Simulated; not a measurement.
# Simulated STM of Cu(110)-(1x2) missing row, part 2 of 4

Wanted: filled- and empty-state images of Cu(110)-(1x2) missing row.

Plane-wave DFT, PBE-D3(BJ), built-in PAW (the session's first sound run).

So far, work function, upper face (eV): step 2 (relaxation) 4.55.

### 3. Images and spectra

This step: plane-wave DFT, PBE-D3(BJ), built-in PAW; Tersoff-Hamann images.

In the Tersoff-Hamann model the current follows the density of the states between the Fermi level and the bias, at the tip's place. That density is a faint tail, so the mesh is dense, empty bands are added and converged tightly, and narrow windows give the spectrum.

File input.yaml:

```yaml
crystal:
  lattice:
    - [7.22, 0.0, 0.0]
    - [0.0, 2.5526554801, 0.0]
    - [0.0, 0.0, 22.1053109602]
  atoms:
    - { symbol: Cu, position: [0.0, 0.0, 0.384522978] }
    - { symbol: Cu, position: [0.5, 0.0, 0.384522978] }
    - { symbol: Cu, position: [0.25, 0.5, 0.442261489] }
    - { symbol: Cu, position: [0.75, 0.5, 0.442261489] }
    - { symbol: Cu, position: [0.0, 0.0, 0.4977827025] }
    - { symbol: Cu, position: [0.5, 0.0, 0.5009492334] }
    - { symbol: Cu, position: [0.2544770604, 0.5, 0.5562402429] }
    - { symbol: Cu, position: [0.7455229396, 0.5, 0.5562402429] }
    - { symbol: Cu, position: [0.0, 0.0, 0.6072900801] }
kpoints:
  mp_grid: { grid: [8, 24, 1] }
hamiltonian:
  xc: pbe
  dispersion: d3bj
scf:
  occupations: { method: fermi_dirac, width: 0.05 }
  convergence: { dr2_threshold: 1.0e-09 }
  n_extra_bands: 20
efield:
  axis: 3
  dipole_correction: true
  ramp_position: 0.97
  ramp_width: 0.06
output:
  band_densities:
    - { e_range: [-0.3, 0] }
    - { e_range: [-1.0, 0] }
    - { e_range: [-2.0, 0] }
    - { e_range: [0, 0.3] }
    - { e_range: [0, 1.0] }
    - { e_range: [0, 2.0] }
    - { e_range: [-2.0, -1.8] }
    - { e_range: [-1.8, -1.6] }
    - { e_range: [-1.6, -1.4] }
    - { e_range: [-1.4, -1.2] }
    - { e_range: [-1.2, -1.0] }
    - { e_range: [-1.0, -0.8] }
    - { e_range: [-0.8, -0.6] }
    - { e_range: [-0.6, -0.4] }
    - { e_range: [-0.4, -0.2] }
    - { e_range: [-0.2, 0.0] }
    - { e_range: [0.0, 0.2] }
    - { e_range: [0.2, 0.4] }
    - { e_range: [0.4, 0.6] }
    - { e_range: [0.6, 0.8] }
    - { e_range: [0.8, 1.0] }
    - { e_range: [1.0, 1.2] }
    - { e_range: [1.2, 1.4] }
    - { e_range: [1.4, 1.6] }
    - { e_range: [1.6, 1.8] }
    - { e_range: [1.8, 2.0] }
  band_residual_tolerance: 0.0001
  dos: { projected: true, e_range: [-5, 4] }
  write_potential: true
  write_density: true
  volumetric_format: npy
```

Launch:

```sh
> dft run input.yaml --threads 4 --pin off --max-ram 6144MiB --backend cpu --events-out ev --progress --plain --runs-dir out
```

Numbers of over 12 decimals in the logs are rounded to 6 here.

Log:

```text
[...]
Crystal: 9 atoms, lattice volume = 407.405 Å³
Basis set: ecut = 420 eV, 7981 PW (Γ)
Bands: 106, of which v1, the nominal top of the filled ones, is band 86 counted from 1 (85 counted from 0)
Symmetry: 4 space group operations
[...]
k-points: 65 of 192
[...]
SCF iter   1: F=—  HF=-59626.123753 eV  |F-HF|=—  |Δ(HF+E_count)|=         —  Δρ=1.96e-3  dr2=1.06e-1  ethr=1.77e-3  p=-0.026 e·Å  D=-1.14e-2 V/Å  ΔV_dip=0.25 eV  dr2_dipole=1.22e-2  V_vac-E_F(+/−)=4.50/4.25 eV  ⟨swp⟩=8.6  Hψ=30746  notcnv=0  defer=445
[...]
SCF iter  13: F=-59626.131611 eV  HF=-59626.131611 eV  |F-HF|=1.11e-9  |Δ(HF+E_count)|=   1.47e-8  Δρ=2.81e-7  dr2=2.10e-10  ethr=1.00e-12  p=-0.016 e·Å  D=-6.95e-3 V/Å  ΔV_dip=0.15 eV  dr2_dipole=1.34e-12  V_vac-E_F(+/−)=4.55/4.40 eV  ⟨swp⟩=20.2  Hψ=32937  notcnv=0
SCF 1 converged in 13 iterations: F = -59626.131611 eV  dr2 = 2.10e-10
[...]
WARN: The output density's exchange-correlation potential varies sharply where the density is thin. Do not read a vacuum level from v_tot or v_xc, or from such a field of the output density. On a cell that repeats whose density bears no net charge and no dipole along the vacuum's axis use v_es (v_loc + v_h of the components); under efield.dipole_correction with no amplitude use v_es + v_field, which holds any externa [...]
SCF converged after 13 iterations
Free energy (F): -59626.131611 eV
[...]
Internal energy: -59626.105930 eV  (E = F + TS)
E sigma→0 (E₀):  -59626.118770 eV
Entropy (-TS):   -0.025681 eV (-2.853 meV/atom)
Fermi energy:    1.099844 eV
Dipole field:    D = -0.006949 V/Å  (p = -0.015646 e·Å, saw-weighted, corrected)
Work function:   Φ+ = 4.5536 eV   Φ− = 4.4000 eV
[...]
--- Band table (eV; the first three rows and the last of 65) ---
  k-point 0: bands = [... 82 lower, -0.3752, -0.3270, -0.2337, -0.2288, 0.1853, 0.3858, 1.5048, 1.9573, ... 16 higher]
  k-point 1: bands = [... 82 lower, -0.3935, -0.3361, -0.2709, -0.1506, 0.2894, 0.4509, 1.6097, 1.9983, ... 16 higher]
  k-point 2: bands = [... 82 lower, -0.3702, -0.3569, -0.3268, -0.0198, 0.5137, 0.6255, 1.8904, 2.1192, ... 16 higher]
  k-point 64: bands = [... 82 lower, 1.3306, 1.3460, 1.3828, 2.7395, 2.9031, 3.1986, 3.4091, 4.3546, ... 16 higher]
--- Band densities, each state counted as filled ---
  window                                       electrons  max residual (eV)  cut levels
  e_range: [-0.3, 0]                            0.854167             1.5e-6           0
  e_range: [-1, 0]                              3.104167             2.8e-6           0
  e_range: [-2, 0]                             32.052083             2.8e-6           0
  e_range: [0, 0.3]                             0.937500             4.2e-5           0
  e_range: [0, 1]                               3.072917             4.4e-5           0
  e_range: [0, 2]                               6.218750             4.4e-5           0
  e_range: [-2, -1.8]                           7.520833             2.1e-6           0
  e_range: [-1.8, -1.6]                         9.958333             1.5e-6           0
  e_range: [-1.6, -1.4]                         9.062500             1.5e-6           0
  e_range: [-1.4, -1.2]                         1.572917             1.4e-6           0
  e_range: [-1.2, -1]                           0.833333             9.2e-7           0
  e_range: [-1, -0.8]                           0.708333             1.0e-6           0
  e_range: [-0.8, -0.6]                         0.468750             1.1e-6           0
  e_range: [-0.6, -0.4]                         0.697917             2.8e-6           0
  e_range: [-0.4, -0.2]                         0.687500             1.5e-6           0
  e_range: [-0.2, 0]                            0.541667             1.5e-6           0
  e_range: [0, 0.2]                             0.635417             4.0e-5           0
  e_range: [0.2, 0.4]                           0.666667             4.4e-5           0
  e_range: [0.4, 0.6]                           0.583333             3.7e-5           0
  e_range: [0.6, 0.8]                           0.416667             3.4e-5           0
  e_range: [0.8, 1]                             0.770833             3.9e-5           0
  e_range: [1, 1.2]                             0.614583             2.8e-5           0
  e_range: [1.2, 1.4]                           0.697917             3.0e-5           0
  e_range: [1.4, 1.6]                           0.531250             2.5e-5           0
  e_range: [1.6, 1.8]                           0.854167             3.4e-5           0
  e_range: [1.8, 2]                             0.447917             1.9e-5           0
```

Wall time 56 s (4 threads of Intel Xeon 6975P-C (Granite Rapids), shared host); peak memory 3.1 GiB; 3.6 min of CPU time.

This step gave:

```yaml
energy_at_zero_smearing: -59626.1188 eV
work_function_upper_face: 4.554 eV
work_function_lower_face: 4.400 eV
dipole_along_the_normal: -0.01565 e·Å
decay_constant_at_minus_0p3_v: 1.207 Å⁻¹
decay_constant_at_minus_1_v: 1.203 Å⁻¹
decay_constant_at_minus_2_v: 1.237 Å⁻¹
decay_constant_at_plus_0p3_v: 1.202 Å⁻¹
decay_constant_at_plus_1_v: 1.093 Å⁻¹
decay_constant_at_plus_2_v: 0.9677 Å⁻¹
step_between_the_vacuum_levels: 0.1536 eV
```

Tip height over the top atom over a1 and a2. Constant current at the density 8.418e-06 e/Å^3, sample bias +0.3 V.

Ten even steps from '0' (2.98 Å) to '9' (3.71 Å):
```
9999887643200002346788999
9999887643200002346788999
9999887643200002346788999
9999887643200002346788999
9999887643200002346788999
9999887643200002346788999
9999887643200002346788999
9999887643200002346788999
9999887643200002346788999
9999887643200002346788999
9999887643200002346788999
9999887643200002346788999
9999887643200002346788999
9999887643200002346788999
9999887643200002346788999
9999887643200002346788999
9999887643200002346788999
9999887643200002346788999
```
Columns: a1 from 0 to 0.96; rows upwards: a2 from 0 to 0.944.

Tip height over the top atom over a1 and a2. Constant current at the density 4.325e-05 e/Å^3, sample bias +1 V.

Ten even steps from '_' (2.79 Å) to '@' (3.78 Å):
```
@@@@@@@@%%%%##**==--::________::--==**##%%%%@@@@@@
@@@@@@@@%%%%##**==--::________::--==**##%%%%@@@@@@
@@@@@@@@%%%%##**==--::________::--==**##%%%%@@@@@@
@@@@@@@@%%%%##**==--::________::--==**##%%%%@@@@@@
@@@@@@@@%%%%##**==--::________::--==**##%%%%@@@@@@
@@@@@@@@%%####**==--::________::--==**####%%@@@@@@
@@@@@@@@%%####**==--::________::--==**####%%@@@@@@
@@@@@@@@%%####**==--::________::--==**####%%@@@@@@
@@@@@@@@%%####**==--::________::--==**####%%@@@@@@
@@@@@@@@%%####**==--::________::--==**####%%@@@@@@
@@@@@@@@%%####**==--::________::--==**####%%@@@@@@
@@@@@@@@%%####**==--::________::--==**####%%@@@@@@
@@@@@@@@%%%%##**==--::________::--==**##%%%%@@@@@@
@@@@@@@@%%%%##**==--::________::--==**##%%%%@@@@@@
@@@@@@@@%%%%##**==--::________::--==**##%%%%@@@@@@
@@@@@@@@%%%%##**==--::________::--==**##%%%%@@@@@@
@@@@@@@@%%%%##**==--::________::--==**##%%%%@@@@@@
@@@@@@@@%%%%##**==--::________::--==**##%%%%@@@@@@
```
Columns: a1 from 0 to 0.96; rows upwards: a2 from 0 to 0.944.

Tip height over the top atom over a1 and a2. Constant current at the density 2.985e-04 e/Å^3, sample bias +2 V.

Ten even steps from '0' (2.44 Å) to '9' (3.86 Å):
```
9999887643200002346788999
9999887643200002346788999
9999887643200002346788999
9999887643200002346788999
9999887643200002346788999
9999887643200002346788999
9999877643200002346778999
9999877643200002346778999
9999877643200002346778999
9999877643200002346778999
9999877643200002346778999
9999887643200002346788999
9999887643200002346788999
9999887643200002346788999
9999887643200002346788999
9999887643200002346788999
9999887643200002346788999
9999887643200002346788999
```
Columns: a1 from 0 to 0.96; rows upwards: a2 from 0 to 0.944.

Tip height over the top atom over a1 and a2. Constant current at the density 9.960e-06 e/Å^3, sample bias -0.3 V.

Values in Å, 12 rows by 16 columns, each cell a mean:
```
3.74 3.72 3.66 3.56 3.44 3.29 3.15 3.03 3.00 3.07 3.19 3.35 3.49 3.60 3.69 3.73
3.74 3.72 3.66 3.56 3.44 3.29 3.15 3.03 3.00 3.07 3.19 3.35 3.49 3.60 3.68 3.73
3.74 3.72 3.65 3.56 3.44 3.29 3.15 3.03 3.00 3.07 3.19 3.35 3.48 3.60 3.68 3.73
3.74 3.71 3.65 3.56 3.44 3.29 3.15 3.03 3.00 3.07 3.19 3.34 3.48 3.59 3.68 3.72
3.74 3.71 3.65 3.56 3.43 3.29 3.15 3.03 3.00 3.07 3.19 3.34 3.48 3.59 3.68 3.72
3.73 3.71 3.65 3.56 3.43 3.29 3.15 3.03 3.00 3.07 3.19 3.34 3.48 3.59 3.68 3.72
3.74 3.71 3.65 3.56 3.43 3.29 3.15 3.03 3.00 3.07 3.19 3.34 3.48 3.59 3.68 3.72
3.74 3.71 3.65 3.56 3.44 3.29 3.15 3.03 3.00 3.07 3.19 3.34 3.48 3.59 3.68 3.72
3.74 3.72 3.65 3.56 3.44 3.29 3.15 3.03 3.00 3.07 3.19 3.34 3.48 3.60 3.68 3.73
3.74 3.72 3.65 3.56 3.44 3.29 3.15 3.03 3.00 3.07 3.19 3.35 3.49 3.60 3.68 3.73
3.74 3.72 3.66 3.56 3.44 3.29 3.15 3.03 3.00 3.07 3.19 3.35 3.49 3.60 3.69 3.73
3.74 3.72 3.66 3.56 3.44 3.29 3.15 3.03 3.00 3.07 3.19 3.35 3.49 3.60 3.69 3.73
```
Columns: a1 from 0 to 0.96; rows upwards: a2 from 0 to 0.944.

Density over a1 and a2. Constant height 3.5 Å over the top atom, sample bias +1 V.

Ten even steps from '_' (1.10 × 1e-5 e/Å³) to '@' (8.17 × 1e-5 e/Å³):
```
@@@@@@%%##++==--::..____________..::--==++##%%@@@@
@@@@@@%%##++==--::..____________..::--==++##%%@@@@
@@@@@@%%##++==--::..____________..::--==++##%%@@@@
@@@@@@%%##++==--::..____________..::--==++##%%@@@@
@@@@@@%%##++==--::..____________..::--==++##%%@@@@
@@@@@@%%##++==--::..____________..::--==++##%%@@@@
@@@@@@%%**++==--::..____________..::--==++**%%@@@@
@@@@@@%%**++==--::..____________..::--==++**%%@@@@
@@@@@@%%**++==--::..____________..::--==++**%%@@@@
@@@@@@%%**++==--::..____________..::--==++**%%@@@@
@@@@@@%%**++==--::..____________..::--==++**%%@@@@
@@@@@@%%##++==--::..____________..::--==++##%%@@@@
@@@@@@%%##++==--::..____________..::--==++##%%@@@@
@@@@@@%%##++==--::..____________..::--==++##%%@@@@
@@@@@@%%##++==--::..____________..::--==++##%%@@@@
@@@@@@%%##++==--::..____________..::--==++##%%@@@@
@@@@@@%%##++==--::..____________..::--==++##%%@@@@
@@@@@@%%##++==--::..____________..::--==++##%%@@@@
```
Columns: a1 from 0 to 0.96; rows upwards: a2 from 0 to 0.944.

Local density of states 4 A over the top atom against energy, zero at the Fermi level; values in e/(Å³ eV):

```
energy (eV)  mean over the cell  over Cu (atom 9)
      -1.90              5.1e-6            1.1e-5
      -1.70              5.3e-6            1.1e-5
      -1.50              2.4e-6            5.8e-6
      -1.30              2.5e-6            5.9e-6
      -1.10              6.3e-6            1.4e-5
      -0.90              1.7e-5            3.7e-5
      -0.70              1.2e-5            2.6e-5
      -0.50              1.1e-5            2.1e-5
      -0.30              9.1e-6            1.5e-5
      -0.10              1.1e-5            2.0e-5
       0.10              9.2e-6            1.5e-5
       0.30              8.0e-6            1.4e-5
       0.50              1.1e-5            1.9e-5
       0.70              6.3e-6            1.0e-5
       0.90              3.8e-5            7.3e-5
       1.10              1.5e-4            3.0e-4
       1.30              1.0e-4            2.2e-4
       1.50              9.7e-5            1.9e-4
       1.70              7.8e-5            1.5e-4
       1.90              7.1e-5            1.4e-4
```

States from 0 to 2 eV. Planar mean of the window's density against height over the top atom:

```
height over the top atom (Å)  planar mean of the window's density (e/Å³)
                        1.50                                      0.0102
                        1.75                                     0.00691
                        2.00                                     0.00456
                        2.25                                     0.00296
                        2.50                                     0.00190
                        2.75                                     0.00121
                        3.00                                      7.7e-4
                        3.25                                      4.8e-4
                        3.50                                      3.0e-4
                        3.75                                      1.8e-4
                        4.00                                      1.1e-4
                        4.25                                      7.0e-5
                        4.50                                      4.3e-5
                        4.75                                      2.6e-5
                        5.00                                      1.6e-5
                        5.25                                      9.8e-6
                        5.50                                      5.9e-6
                        5.75                                      3.6e-6
                        6.00                                      2.2e-6
                        6.25                                      1.3e-6
                        6.50                                      8.0e-7
                        6.75                                      4.7e-7
                        7.00                                      2.8e-7
```

Projected DOS per atom over height of the atomic layer and energy from the Fermi level. Layers: Cu2 Cu2 Cu2 Cu2 Cu from below.

Ten even steps from '0' (0.04 states/eV) to '9' (6.63 states/eV), each cell a mean:
```
00000
00000
00000
00000
00000
00000
00000
00000
00000
00000
00000
00000
00000
95567
84477
53446
55566
35434
14322
13321
02311
00100
```
Columns: height of the atomic layer (Å) from 8.5 to 13.4 (not evenly spaced); rows upwards: energy from the Fermi level (eV) from -4.97 to 3.92.

Band density in the ca plane at fractional y = 0.000, with atoms of Cu within 0.2 Å of it.

Ten steps, logarithmic in the rise over the least value, from '0' (0.00 Å⁻³) to '9' (0.14 Å⁻³), each cell a mean:
```
00000000000012457852135885312687542100000000
00000000000012344432223333222344432100000000
00000000000012233322222222222333321100000000
00000000000011223322222222223333221000000000
00000000000011222322222222233332211000000000
00000000000011223322222222333332110000000000
00000000000012333322222223333322100000000000
00000000000112344432223443332221100000000000
00000000000123457852234886322211000000000000
00000000000123458962235997322211000000000000
00000000000113446642224665322221100000000000
00000000000012333322223333333221100000000000
00000000000011233322222222333322110000000000
00000000000011222322222222233332210000000000
00000000000011222322222222233333211000000000
00000000000011233322222222223333321000000000
00000000000012333322222222222334332100000000
00000000000012345642224664222465432100000000
00000000000012458962136996313798542100000000
```
Columns run along c (16.0 Å, from fractional 0.11 to 0.83 of the cell), rows up along a (7.2 Å). Atoms in or near the plane, at fractional coordinates: Cu at (0.38, 0.00), Cu at (0.38, 0.50), Cu at (0.50, 0.00), Cu at (0.50, 0.50), Cu at (0.61, 0.00).

Band density in the ca plane at fractional y = 0.000, with atoms of Cu within 0.2 Å of it.

Ten steps, logarithmic in the rise over the least value, from '0' (0.00 Å⁻³) to '9' (0.57 Å⁻³), each cell a mean:
```
00000000000012457862135886313687542100000000
00000000000012344421123343211334432100000000
00000000000011233222222222222223321100000000
00000000000001122222222222222222211000000000
00000000000001122222222222222222110000000000
00000000000001122222222222222221100000000000
00000000000011233222222222222221100000000000
00000000000012344431122443222111000000000000
00000000000012357852124886322110000000000000
00000000000012358962124897321110000000000000
00000000000012346642123664322111000000000000
00000000000012233321122232222211000000000000
00000000000001222222222222222221100000000000
00000000000001122222222222222222110000000000
00000000000001122222222222222222211000000000
00000000000011222222222222222222221000000000
00000000000012333321122222211223332100000000
00000000000012346642124664212465532100000000
00000000000013469973136997313798643100000000
```
Columns run along c (16.0 Å, from fractional 0.11 to 0.83 of the cell), rows up along a (7.2 Å). Atoms in or near the plane, at fractional coordinates: Cu at (0.38, 0.00), Cu at (0.38, 0.50), Cu at (0.50, 0.00), Cu at (0.50, 0.50), Cu at (0.61, 0.00).

Band density in the ca plane at fractional y = 0.000, with atoms of Cu within 0.2 Å of it.

Ten steps, logarithmic in the rise over the least value, from '0' (0 Å⁻³) to '9' (11 Å⁻³), each cell a mean:
```
00000000000000248862014774102687410000000000
00000000000000124421001331000233210000000000
00000000000000011100000000000011100000000000
00000000000000000000000000000000000000000000
00000000000000000000000000000000000000000000
00000000000000000000000000000000000000000000
00000000000000011100000000000000000000000000
00000000000000124431001332000000000000000000
00000000000000248862003675100000000000000000
00000000000000259962003786200000000000000000
00000000000000136641002553100000000000000000
00000000000000012210000111000000000000000000
00000000000000000000000000000000000000000000
00000000000000000000000000000000000000000000
00000000000000000000000000000000000000000000
00000000000000000000000000000000000000000000
00000000000000012210000111000122100000000000
00000000000000136641002553001465310000000000
00000000000000259962014885102798410000000000
```
Columns run along c (16.0 Å, from fractional 0.11 to 0.83 of the cell), rows up along a (7.2 Å). Atoms in or near the plane, at fractional coordinates: Cu at (0.38, 0.00), Cu at (0.38, 0.50), Cu at (0.50, 0.00), Cu at (0.50, 0.50), Cu at (0.61, 0.00).

By hand: a state at energy E under a flat barrier decays with κ = 0.512 √(barrier in eV) Å⁻¹. For the window at +0.3 V the mean barrier is 4.55 − (+0.15) = 4.40 eV, so κ = 1.08 Å⁻¹ for states at the zone centre; the fit gives 1.20 Å⁻¹. It is larger, as for states with momentum along the surface, which decay faster.

Over the biases and setpoints the corrugation runs from 0.74 to 1.4 Å.

(Part 2 of 4 ends here.)

[Logs are printed without paths, hosts, clocks, repeated set-up lines and the standing remarks that a program may print on its own settings, such as how far it seeks lower states.]

[Hosts, paths, dates, database ids (printed as entryN), source tags and the programs' standing remarks are cut or masked in the printed files.]
